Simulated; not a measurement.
# SiTe2 (model cell, started as fluorite): a soft mode frozen in, part 2 of 3

Aim: this structure of SiTe2 (model cell, started as fluorite) is to be tested for unstable modes, and one is followed downhill.

DFT PBEsol, scalar-relativistic, plane waves, PAW.

So far, highest frequency on the path or at a solved wavevector (cm⁻¹): step 2 (response at finite wavevector) 116. Also lowest frequency on the path (cm⁻¹): step 2 -85.4.

The structure was built from a prototype and need not be the compound's stable phase.

## 4. The mode frozen in, largest atomic shift 0.45 Å

The atoms are moved along the unstable eigenvector, the largest shift by 0.45 Å, with the cell fixed.

input.yaml reads:

```yaml
crystal:
  lattice:
    - [0.0, -3.417725295, -3.417725295]
    - [0.0, 3.417725295, -3.417725295]
    - [6.83545059, 0.0, 0.0]
  atoms:
    - { symbol: Si, position: [0.5, 0.5, 0.5] }
    - { symbol: Si, position: [0.0, 0.0, 0.0] }
    - { symbol: Te, position: [0.0, 0.5, 0.8158332606] }
    - { symbol: Te, position: [0.5, 0.0, 0.1841667394] }
    - { symbol: Te, position: [1.0, 0.5, 0.3158332606] }
    - { symbol: Te, position: [0.5, 0.0, 0.6841667394] }
kpoints:
  mp_grid: { grid: [6, 6, 6] }
hamiltonian:
  xc: pbesol
scf:
  occupations: { method: methfessel_paxton, width: 0.15 }
output:
  forces: true
  stress: true
  eigenvalues: true
```

Launch:

```console
> dft run input.yaml --threads 4 --pin off --max-ram 7168MiB --backend cpu --events-out ev --progress --plain --runs-dir out
```

Numbers of over 12 decimals in the logs are rounded to 6 here.

What it wrote:

```text
[...]
Crystal: 6 atoms, lattice volume = 159.688 Å³
Basis set: ecut = 420 eV, 3059 PW (Γ), exchange–correlation on 72×72×96 points (8 copies of the dense FFT grid, shifted against one another)
Bands: 44, of which v1, the nominal top of the filled ones, is band 36 counted from 1 (35 counted from 0)
Symmetry: 16 space group operations
[...]
k-points: 40 of 216
[...]
k-point 0: bands = [... 32 lower, 6.4749, 6.9232, 7.9797, 9.6850, 9.6850, 10.1623, 11.1919, 11.4733, ... 4 higher]
  k-point 1: bands = [... 32 lower, 7.0670, 7.0670, 8.0813, 9.7212, 9.7212, 9.8237, 10.7565, 11.2368, ... 4 higher]
  k-point 2: bands = [... 32 lower, 7.5545, 7.5545, 7.9872, 9.2981, 9.7630, 9.7630, 9.9316, 10.7087, ... 4 higher]
  k-point 39: bands = [... 32 lower, 8.4160, 8.4160, 8.7323, 8.7323, 11.6549, 11.6549, 12.1808, 12.1808, ... 4 higher]
[key lines of the parts left out:]
SCF converged after 6 iterations
Free energy (F): -28847.364894 eV
Fermi energy:    9.269803 eV
P = ⅓ Tr σ = -0.3072 GPa (-3.072 kbar)
```

Wall time 3.8 s (4 threads of Arm Neoverse V2, shared host); peak memory 0.59 GiB; 15 s of CPU time.

This step gave:

| Quantity | Value |
| --- | --- |
| pressure | -0.3072 GPa |
| energy from the undistorted cell | -113.5 meV/atom |

The energy, extrapolated to zero smearing, is -113.51 meV/atom against the undistorted cell.

The run ends at a pressure of -0.31 GPa, with forces up to 0.25 eV/Å.

## 5. Energy along the mode, all amplitudes (two of the runs are shown above)

An imaginary frequency means negative curvature, so the energy should fall and then rise again as anharmonic terms take over.

This step gave:

- depth at the lowest point sampled: 113.5 meV/atom
- largest atomic shift at that point: 0.45 Å

Energy from the parent against largest atomic shift:

| largest atomic shift (Å) | energy from the parent (meV/atom) |
| --- | --- |
| 0.000 | 0 |
| 0.040 | -1.58 |
| 0.080 | -6.51 |
| 0.140 | -19.4 |
| 0.220 | -42.1 |
| 0.320 | -76.6 |
| 0.450 | -114 |
| 0.600 | -113 |

Displacement at unit largest shift by atom:

| atom | x (Å) | y (Å) | z (Å) | size |
| --- | --- | --- | --- | --- |
| Si1 | 0.00 | 0.00 | 0.00 | 0.00 |
| Si2 | 0.00 | 0.00 | 0.00 | 0.00 |
| Te3 | 1.00 | 0.00 | 0.00 | 1.00 |
| Te4 | -1.00 | 0.00 | 0.00 | 1.00 |
| Te5 | 1.00 | 0.00 | 0.00 | 1.00 |
| Te6 | -1.00 | 0.00 | 0.00 | 1.00 |

The lowest of the steps tried is at 0.45 Å, 114 meV/atom below the parent; the bottom of the well need not coincide with a step.

## 6. Relaxing from the distorted cell

Starting from the lowest point found, all atoms and the cell are let go, so that strain and other modes of the same symmetry can join in.

Edit input.yaml of step 4 so:

```diff
@@ -22 +22,6 @@
   eigenvalues: true
+relax:
+  adjacent_minimum: "off"
+  f_tol: 0.002
+  max_steps: 120
+  cell: { stress_tol: 0.03 }
```

What it wrote:

```text
[...]
Crystal: 6 atoms, lattice volume = 159.688 Å³
Basis set: ecut = 420 eV, 3059 PW (Γ), exchange–correlation on 72×72×96 points (8 copies of the dense FFT grid, shifted against one another)
Bands: 44, of which v1, the nominal top of the filled ones, is band 36 counted from 1 (35 counted from 0)
Symmetry: 16 space group operations
[...]
k-points: 40 of 216
[...]
SCF iter   1: F=—  HF=-28847.373004 eV  |F-HF|=—  |Δ(HF+E_count)|=         —  Δρ=2.76e-3  dr2=2.22e-2  ethr=1.77e-3  ⟨swp⟩=8.0  Hψ=7319  notcnv=0
[...]
SCF iter   6: F=-28847.364894 eV  HF=-28847.364894 eV  |F-HF|=2.51e-8  |Δ(HF+E_count)|=   2.94e-7  S|Δr|=    0.00e0  Δρ=5.70e-6  dr2=4.68e-8  ethr=1.39e-10  ⟨swp⟩=8.5  Hψ=8899  notcnv=0
SCF 1 converged in 6 iterations: F = -28847.364894 eV  dr2 = 4.68e-8
[...]
relax step   1: F+E_penalty+E_count = -28847.36489444 eV  Δ(F+E_penalty+E_count) = +0.000e0 eV  max|allowed force component| = 2.520e-1 eV/Å  Δτ_max = 0.0000 Å  P = -0.307 GPa  Ω = 159.688 Å³  (6 SCF iters, dr2 threshold 1.00e-7 eV, accepted)
Crystal: 6 atoms, lattice volume = 162.582 Å³
Basis set: ecut = 420 eV, 3155 PW (Γ), exchange–correlation on 72×72×96 points (8 copies of the dense FFT grid, shifted against one another)
[...]
SCF iter   5: F=-28847.446197 eV  HF=-28847.446197 eV  |F-HF|=1.83e-7  |Δ(HF+E_count)|=   2.12e-6  S|Δr|=    0.00e0  Δρ=2.10e-5  dr2=5.94e-7  ethr=8.33e-10  ⟨swp⟩=6.0  Hψ=8783  notcnv=0
the search or the solves at the SCF's close seem to have found levels that the self-consistency loop had missed (the run counts 2). By its estimate they hold under 1e-12 electrons; where the run keeps them, the occupations were computed again with them
SCF 2 converged in 5 iterations: F = -28847.446197 eV  dr2 = 5.94e-7
relax step   2: F+E_penalty+E_count = -28847.44619720 eV  Δ(F+E_penalty+E_count) = -8.130e-2 eV  max|allowed force component| = 1.946e-1 eV/Å  Δτ_max = 0.1141 Å  P = -0.592 GPa  Ω = 162.582 Å³  energy of the carried Pulay correction = -5.345e-4 eV  (5 SCF iters, dr2 threshold 6.00e-7 eV, accepted)
Crystal: 6 atoms, lattice volume = 162.031 Å³
Basis set: ecut = 420 eV, 3177 PW (Γ), exchange–correlation on 72×72×96 points (8 copies of the dense FFT grid, shifted against one another)
[...]
SCF iter   6: F=-28847.588759 eV  HF=-28847.588759 eV  |F-HF|=8.45e-8  |Δ(HF+E_count)|=   7.99e-8  S|Δr|=    0.00e0  Δρ=9.73e-6  dr2=3.26e-7  ethr=8.33e-10  ⟨swp⟩=7.0  Hψ=7116  notcnv=0
SCF 3 converged in 6 iterations: F = -28847.588759 eV  dr2 = 3.26e-7
relax step   3: F+E_penalty+E_count = -28847.58875871 eV  Δ(F+E_penalty+E_count) = -1.426e-1 eV  max|allowed force component| = 5.302e-1 eV/Å  Δτ_max = 0.0410 Å  P = +0.249 GPa  Ω = 162.031 Å³  energy of the carried Pulay correction = -4.335e-4 eV  (6 SCF iters, dr2 threshold 6.00e-7 eV, accepted)
[... from here on, the SCF cycles and remarks between the steps are left out ...]
relax step   4: F+E_penalty+E_count = -28847.79714806 eV  Δ(F+E_penalty+E_count) = -2.084e-1 eV  max|allowed force component| = 2.557e-1 eV/Å  Δτ_max = 0.0368 Å  P = -1.019 GPa  Ω = 165.551 Å³  energy of the carried Pulay correction = -1.073e-3 eV  (6 SCF iters, dr2 threshold 6.00e-7 eV, accepted)
relax step   5: F+E_penalty+E_count = -28847.98848122 eV  Δ(F+E_penalty+E_count) = -1.913e-1 eV  max|allowed force component| = 7.199e-2 eV/Å  Δτ_max = 0.0255 Å  P = +0.916 GPa  Ω = 161.183 Å³  energy of the carried Pulay correction = -2.773e-4 eV  (6 SCF iters, dr2 threshold 6.00e-7 eV, accepted)
relax step   6: F+E_penalty+E_count = -28848.03464984 eV  Δ(F+E_penalty+E_count) = -4.617e-2 eV  max|allowed force component| = 1.010e-1 eV/Å  Δτ_max = 0.0182 Å  P = +0.086 GPa  Ω = 164.912 Å³  energy of the carried Pulay correction = -9.579e-4 eV  (5 SCF iters, dr2 threshold 6.00e-7 eV, accepted)
relax step   7: F+E_penalty+E_count = -28848.02831419 eV  Δ(F+E_penalty+E_count) = +6.336e-3 eV  max|allowed force component| = 2.526e-1 eV/Å  Δτ_max = 0.0286 Å  P = -0.478 GPa  Ω = 165.752 Å³  energy of the carried Pulay correction = -1.109e-3 eV  (6 SCF iters, dr2 threshold 6.00e-7 eV, rejected (line search))
relax step   8: F+E_penalty+E_count = -28848.04358831 eV  Δ(F+E_penalty+E_count) = -8.938e-3 eV  max|allowed force component| = 1.827e-2 eV/Å  Δτ_max = 0.0049 Å  P = +0.060 GPa  Ω = 164.990 Å³  energy of the carried Pulay correction = -9.720e-4 eV  (9 SCF iters, accepted)
relax step   9: F+E_penalty+E_count = -28848.04563693 eV  Δ(F+E_penalty+E_count) = -2.049e-3 eV  max|allowed force component| = 8.202e-3 eV/Å  Δτ_max = 0.0020 Å  P = +0.003 GPa  Ω = 165.250 Å³  energy of the carried Pulay correction = -1.019e-3 eV  (5 SCF iters, dr2 threshold 2.18e-7 eV, accepted)
relax step  10: F+E_penalty+E_count = -28848.04564522 eV  Δ(F+E_penalty+E_count) = -8.297e-6 eV  max|allowed force component| = 1.031e-3 eV/Å  Δτ_max = 0.0010 Å  P = -0.009 GPa  Ω = 165.312 Å³  energy of the carried Pulay correction = -1.030e-3 eV  (5 SCF iters, dr2 threshold 4.20e-9 eV, accepted)
relax step  11: F+E_penalty+E_count = -28848.10369155 eV  Δ(F+E_penalty+E_count) = -5.805e-2 eV  max|allowed force component| = 1.663e-3 eV/Å  Δτ_max = 0.0000 Å  P = +0.551 GPa  Ω = 165.312 Å³  stress off target by 1.56e0 GPa  SCF on the basis re-selected at this cell (its energy is not comparable with the rows above)  (8 SCF iters)
relax step  12: F+E_penalty+E_count = -28848.17756908 eV  Δ(F+E_penalty+E_count) = -7.388e-2 eV  max|allowed force component| = 2.892e-2 eV/Å  Δτ_max = 0.0179 Å  P = +0.687 GPa  Ω = 166.607 Å³  energy of the carried Pulay correction = -1.774e-4 eV  (6 SCF iters, dr2 threshold 6.00e-7 eV, accepted)
relax step  13: F+E_penalty+E_count = -28848.27201986 eV  Δ(F+E_penalty+E_count) = -9.445e-2 eV  max|allowed force component| = 6.576e-2 eV/Å  Δτ_max = 0.0199 Å  P = +0.540 GPa  Ω = 168.433 Å³  energy of the carried Pulay correction = -4.584e-4 eV  (6 SCF iters, dr2 threshold 6.00e-7 eV, accepted)
relax step  14: F+E_penalty+E_count = -28848.36442950 eV  Δ(F+E_penalty+E_count) = -9.241e-2 eV  max|allowed force component| = 7.754e-4 eV/Å  Δτ_max = 0.0225 Å  P = +0.913 GPa  Ω = 168.901 Å³  energy of the carried Pulay correction = -4.893e-4 eV  (6 SCF iters, dr2 threshold 6.00e-7 eV, accepted)
relax step  15: F+E_penalty+E_count = -28848.44000696 eV  Δ(F+E_penalty+E_count) = -7.558e-2 eV  max|allowed force component| = 1.636e-2 eV/Å  Δτ_max = 0.0168 Å  P = +0.447 GPa  Ω = 171.225 Å³  energy of the carried Pulay correction = -8.736e-4 eV  (6 SCF iters, dr2 threshold 6.00e-7 eV, accepted)
relax step  16: F+E_penalty+E_count = -28848.49767482 eV  Δ(F+E_penalty+E_count) = -5.767e-2 eV  max|allowed force component| = 2.247e-2 eV/Å  Δτ_max = 0.0182 Å  P = +0.149 GPa  Ω = 172.669 Å³  energy of the carried Pulay correction = -1.095e-3 eV  (6 SCF iters, dr2 threshold 6.00e-7 eV, accepted)
relax step  17: F+E_penalty+E_count = -28848.52509094 eV  Δ(F+E_penalty+E_count) = -2.742e-2 eV  max|allowed force component| = 3.255e-2 eV/Å  Δτ_max = 0.0179 Å  P = +0.187 GPa  Ω = 172.231 Å³  energy of the carried Pulay correction = -9.478e-4 eV  (6 SCF iters, dr2 threshold 6.00e-7 eV, accepted)
relax step  18: F+E_penalty+E_count = -28848.52576973 eV  Δ(F+E_penalty+E_count) = -6.788e-4 eV  max|allowed force component| = 1.853e-2 eV/Å  Δτ_max = 0.0031 Å  P = -0.040 GPa  Ω = 173.061 Å³  energy of the carried Pulay correction = -1.106e-3 eV  (5 SCF iters, dr2 threshold 1.04e-7 eV, accepted)
relax step  19: F+E_penalty+E_count = -28848.52578816 eV  Δ(F+E_penalty+E_count) = -1.843e-5 eV  max|allowed force component| = 1.796e-2 eV/Å  Δτ_max = 0.0027 Å  P = +0.058 GPa  Ω = 172.981 Å³  energy of the carried Pulay correction = -1.090e-3 eV  (5 SCF iters, dr2 threshold 2.15e-8 eV, accepted)
relax step  20: F+E_penalty+E_count = -28848.52585372 eV  Δ(F+E_penalty+E_count) = -6.556e-5 eV  max|allowed force component| = 6.314e-5 eV/Å  Δτ_max = 0.0011 Å  P = -0.000 GPa  Ω = 173.048 Å³  energy of the carried Pulay correction = -1.103e-3 eV  (4 SCF iters, dr2 threshold 2.78e-8 eV, accepted)
relax step  21: F+E_penalty+E_count = -28848.59831184 eV  Δ(F+E_penalty+E_count) = -7.246e-2 eV  max|allowed force component| = 9.787e-4 eV/Å  Δτ_max = 0.0000 Å  P = +0.644 GPa  Ω = 173.048 Å³  stress off target by 1.81e0 GPa  SCF on the basis re-selected at this cell (its energy is not comparable with the rows above)  (8 SCF iters)
relax step  22: F+E_penalty+E_count = -28848.65717787 eV  Δ(F+E_penalty+E_count) = -5.887e-2 eV  max|allowed force component| = 1.289e-2 eV/Å  Δτ_max = 0.0234 Å  P = +0.565 GPa  Ω = 174.505 Å³  energy of the carried Pulay correction = -2.550e-4 eV  (6 SCF iters, dr2 threshold 6.00e-7 eV, accepted)
relax step  23: F+E_penalty+E_count = -28848.70181423 eV  Δ(F+E_penalty+E_count) = -4.464e-2 eV  max|allowed force component| = 1.013e-2 eV/Å  Δτ_max = 0.0204 Å  P = +0.449 GPa  Ω = 175.985 Å³  energy of the carried Pulay correction = -5.113e-4 eV  (6 SCF iters, dr2 threshold 6.00e-7 eV, accepted)
relax step  24: F+E_penalty+E_count = -28848.72653941 eV  Δ(F+E_penalty+E_count) = -2.473e-2 eV  max|allowed force component| = 6.434e-2 eV/Å  Δτ_max = 0.0288 Å  P = +0.230 GPa  Ω = 179.337 Å³  energy of the carried Pulay correction = -1.065e-3 eV  (5 SCF iters, dr2 threshold 6.00e-7 eV, accepted)
relax step  25: F+E_penalty+E_count = -28848.72963923 eV  Δ(F+E_penalty+E_count) = -3.100e-3 eV  max|allowed force component| = 2.480e-2 eV/Å  Δτ_max = 0.0099 Å  P = +0.215 GPa  Ω = 179.928 Å³  energy of the carried Pulay correction = -1.171e-3 eV  (5 SCF iters, dr2 threshold 6.00e-7 eV, accepted)
relax step  26: F+E_penalty+E_count = -28848.73156587 eV  Δ(F+E_penalty+E_count) = -1.927e-3 eV  max|allowed force component| = 6.814e-3 eV/Å  Δτ_max = 0.0002 Å  P = +0.005 GPa  Ω = 180.865 Å³  energy of the carried Pulay correction = -1.317e-3 eV  (4 SCF iters, dr2 threshold 3.34e-7 eV, accepted)
relax step  27: F+E_penalty+E_count = -28848.73159619 eV  Δ(F+E_penalty+E_count) = -3.032e-5 eV  max|allowed force component| = 5.810e-3 eV/Å  Δτ_max = 0.0000 Å  P = +0.022 GPa  Ω = 180.855 Å³  energy of the carried Pulay correction = -1.315e-3 eV  (4 SCF iters, dr2 threshold 4.88e-9 eV, accepted)
relax step  28: F+E_penalty+E_count = -28848.73159698 eV  Δ(F+E_penalty+E_count) = -7.889e-7 eV  max|allowed force component| = 4.446e-4 eV/Å  Δτ_max = 0.0002 Å  P = -0.001 GPa  Ω = 180.900 Å³  energy of the carried Pulay correction = -1.322e-3 eV  (4 SCF iters, dr2 threshold 3.70e-9 eV, accepted)
relax step  29: F+E_penalty+E_count = -28848.73484765 eV  Δ(F+E_penalty+E_count) = -3.251e-3 eV  max|allowed force component| = 6.149e-4 eV/Å  Δτ_max = 0.0000 Å  P = +0.021 GPa  Ω = 180.900 Å³  stress off target by 6.86e-2 GPa  SCF on the basis re-selected at this cell (its energy is not comparable with the rows above)  (6 SCF iters)
relax step  30: F+E_penalty+E_count = -28848.73493245 eV  Δ(F+E_penalty+E_count) = -8.479e-5 eV  max|allowed force component| = 3.350e-4 eV/Å  Δτ_max = 0.0023 Å  P = +0.005 GPa  Ω = 181.209 Å³  energy of the carried Pulay correction = -5.002e-5 eV  (5 SCF iters, dr2 threshold 1.18e-8 eV, accepted)
[...]
SCF iter   5: F=-28848.734984 eV  HF=-28848.734984 eV  |F-HF|=1.46e-11  |Δ(HF+E_count)|=  3.27e-11  S|Δr|=    0.00e0  Δρ=3.76e-8  dr2=4.09e-12  ethr=1.00e-12  ⟨swp⟩=6.3  Hψ=7439  notcnv=0
SCF 31 converged in 5 iterations: F = -28848.734984 eV  dr2 = 4.09e-12
relax step  31: F+E_penalty+E_count = -28848.73498373 eV  Δ(F+E_penalty+E_count) = -5.128e-5 eV  max|allowed force component| = 3.281e-4 eV/Å  Δτ_max = 0.0000 Å  P = +0.005 GPa  Ω = 181.209 Å³  stress off target by 1.11e-2 GPa  SCF on the basis re-selected at this cell (its energy is not comparable with the rows above)  (5 SCF iters)
[...]
SCF converged after 5 iterations
[...]
Free energy (F): -28848.734984 eV
[...]
Internal energy: -28848.740919 eV  (E = F + TS)
E sigma→0 (E₀):  -28848.736468 eV
Entropy (-TS):   0.005935 eV (0.989 meV/atom)
Fermi energy:    7.975630 eV
[...]
--- Forces (eV/Å), atoms counted from 1 ---
  atom   1  Si     0.00000000     0.00000000     0.00000000
  atom   2  Si     0.00000000     0.00000000    -0.00000000
  atom   3  Te     0.00032814    -0.00000000     0.00000000
  atom   4  Te    -0.00032814     0.00000000     0.00000000
  atom   5  Te     0.00032814     0.00000000    -0.00000000
  atom   6  Te    -0.00032814     0.00000000    -0.00000000
  max |Σ_I F_I| component: 8.67e-19 eV/Å
--- Stress (GPa, compression-positive) ---
        0.011064      -0.000000       0.000000
       -0.000000       0.001894      -0.000000
        0.000000      -0.000000       0.001894
  P = ⅓ Tr σ = 0.0050 GPa (0.050 kbar)
--- Band table (eV; the first three rows and the last of 40) ---
  k-point 0: bands = [... 32 lower, 6.7184, 6.7526, 7.7758, 7.7758, 7.8360, 8.4281, 8.5218, 8.7868, ... 4 higher]
  k-point 1: bands = [... 32 lower, 6.7615, 6.7615, 7.7196, 7.7196, 7.9294, 8.4798, 8.4801, 8.7833, ... 4 higher]
  k-point 2: bands = [... 32 lower, 6.8629, 6.8629, 7.5934, 7.5934, 8.0865, 8.3733, 8.5973, 8.7618, ... 4 higher]
  k-point 39: bands = [... 32 lower, 4.6443, 4.6443, 5.3584, 5.3584, 8.6498, 8.6498, 9.5934, 9.5934, ... 4 higher]
--- Relaxed structure (27 steps of the walk, 26 accepted, 4 SCFs on fresh bases) ---
  F+E_penalty+E_count = -28848.73498373 eV   max|allowed force component| = 3.281e-4 eV/Å   (the final SCF, on the basis selected at the relaxed cell)
  cell:  # Å, volume = 181.2090 Å³
    - [0, -2.780880, -2.780880]
    - [0, 2.780880, -2.780880]
    - [11.716161, 0, 0.0]
  atoms:
    - { symbol: Si, position: [0.5, 0.5, 0.5] }
    - { symbol: Si, position: [0, 0, 0] }
    - { symbol: Te, position: [0.0, 0.5, 0.861464] }
    - { symbol: Te, position: [0.5, 0.0, 0.138536] }
    - { symbol: Te, position: [1.000000, 0.500000, 0.361464] }
    - { symbol: Te, position: [0.5, 0.0, 0.638536] }
```

Elapsed: 2.1 min, on 4 threads; peak memory 0.67 GiB.

Relaxation path (22 of 31):

| step | energy less that of the first step (eV) | largest force component (eV/Å) | pressure (GPa) | volume (Å³) |
| --- | --- | --- | --- | --- |
| 1 | 0.0000 | 0.2520 | -0.31 | 159.69 |
| 2 | -0.0813 | 0.1946 | -0.59 | 162.58 |
| 4 | -0.4323 | 0.2557 | -1.02 | 165.55 |
| 5 | -0.6236 | 0.0720 | 0.92 | 161.18 |
| 7 | -0.6634 | 0.2526 | -0.48 | 165.75 |
| 8 | -0.6787 | 0.0183 | 0.06 | 164.99 |
| 10 | -0.6808 | 0.0010 | -0.01 | 165.31 |
| 11* | -0.7388 | 0.0017 | 0.55 | 165.31 |
| 12 | -0.8127 | 0.0289 | 0.69 | 166.61 |
| 14 | -0.9995 | 0.0008 | 0.91 | 168.90 |
| 15 | -1.0751 | 0.0164 | 0.45 | 171.22 |
| 17 | -1.1602 | 0.0325 | 0.19 | 172.23 |
| 18 | -1.1609 | 0.0185 | -0.04 | 173.06 |
| 20 | -1.1610 | 0.0001 | 0.00 | 173.05 |
| 21* | -1.2334 | 0.0010 | 0.64 | 173.05 |
| 22 | -1.2923 | 0.0129 | 0.56 | 174.51 |
| 24 | -1.3616 | 0.0643 | 0.23 | 179.34 |
| 25 | -1.3647 | 0.0248 | 0.21 | 179.93 |
| 27 | -1.3667 | 0.0058 | 0.02 | 180.86 |
| 28 | -1.3667 | 0.0004 | 0.00 | 180.90 |
| 30 | -1.3700 | 0.0003 | 0.01 | 181.21 |
| 31* | -1.3701 | 0.0003 | 0.00 | 181.21 |

Relaxation steps marked * repeat the geometry before them on a plane-wave basis chosen anew for their cell, so energy and pressure can jump there. Other such steps can lie between the rows shown. Relaxation step 7 was tried and not accepted.

Forces are held to the 16 operations that the run works with; a distortion that breaks them can't arise in this run.

| cell as run | before | after | change |
| --- | --- | --- | --- |
| a (Å) | 4.833 | 3.933 | -18.6 % |
| b (Å) | 4.833 | 3.933 | -18.6 % |
| c (Å) | 6.835 | 11.716 | +71.4 % |
| volume (Å³/atom) | 26.61 | 30.20 | +13.5 % |

The atoms that moved most (Å, as changes of fractional coordinates times the final cell):

| atom | dx | dy | dz | length |
| --- | --- | --- | --- | --- |
| Te3 | 0.535 | 0.000 | 0.000 | 0.535 |
| Te6 | -0.535 | 0.000 | 0.000 | 0.535 |
| Te5 | 0.535 | 0.000 | 0.000 | 0.535 |
| Te4 | -0.535 | 0.000 | 0.000 | 0.535 |

Final coordinates:

```xyz
6
Lattice="0.0000 -2.7809 -2.7809 0.0000 2.7809 -2.7809 11.7162 0.0000 0.0000" Properties=species:S:1:pos:R:3 pbc="T T T"
Si    5.8581    0.0000   -2.7809
Si    0.0000    0.0000    0.0000
Te   10.0930    1.3904   -1.3904
Te    1.6231   -1.3904   -1.3904
Te    4.2350   -1.3904   -4.1713
Te    7.4812   -1.3904   -1.3904
```

Numbers from this step:

- pressure: 0.004951 GPa
- volume per atom: 30.20 Å³

The distorted start has space group P4_2/nmc; the relaxation ends in P4_2/nmc.

(Continued in part 3 of 3.)

[Logs are printed without paths, hosts, clocks, repeated set-up lines and the standing remarks that a program may print on its own settings, such as how far it seeks lower states.]

[Hosts, paths, dates, database ids (printed as entryN), source tags and the programs' standing remarks are cut or masked in the printed files.]
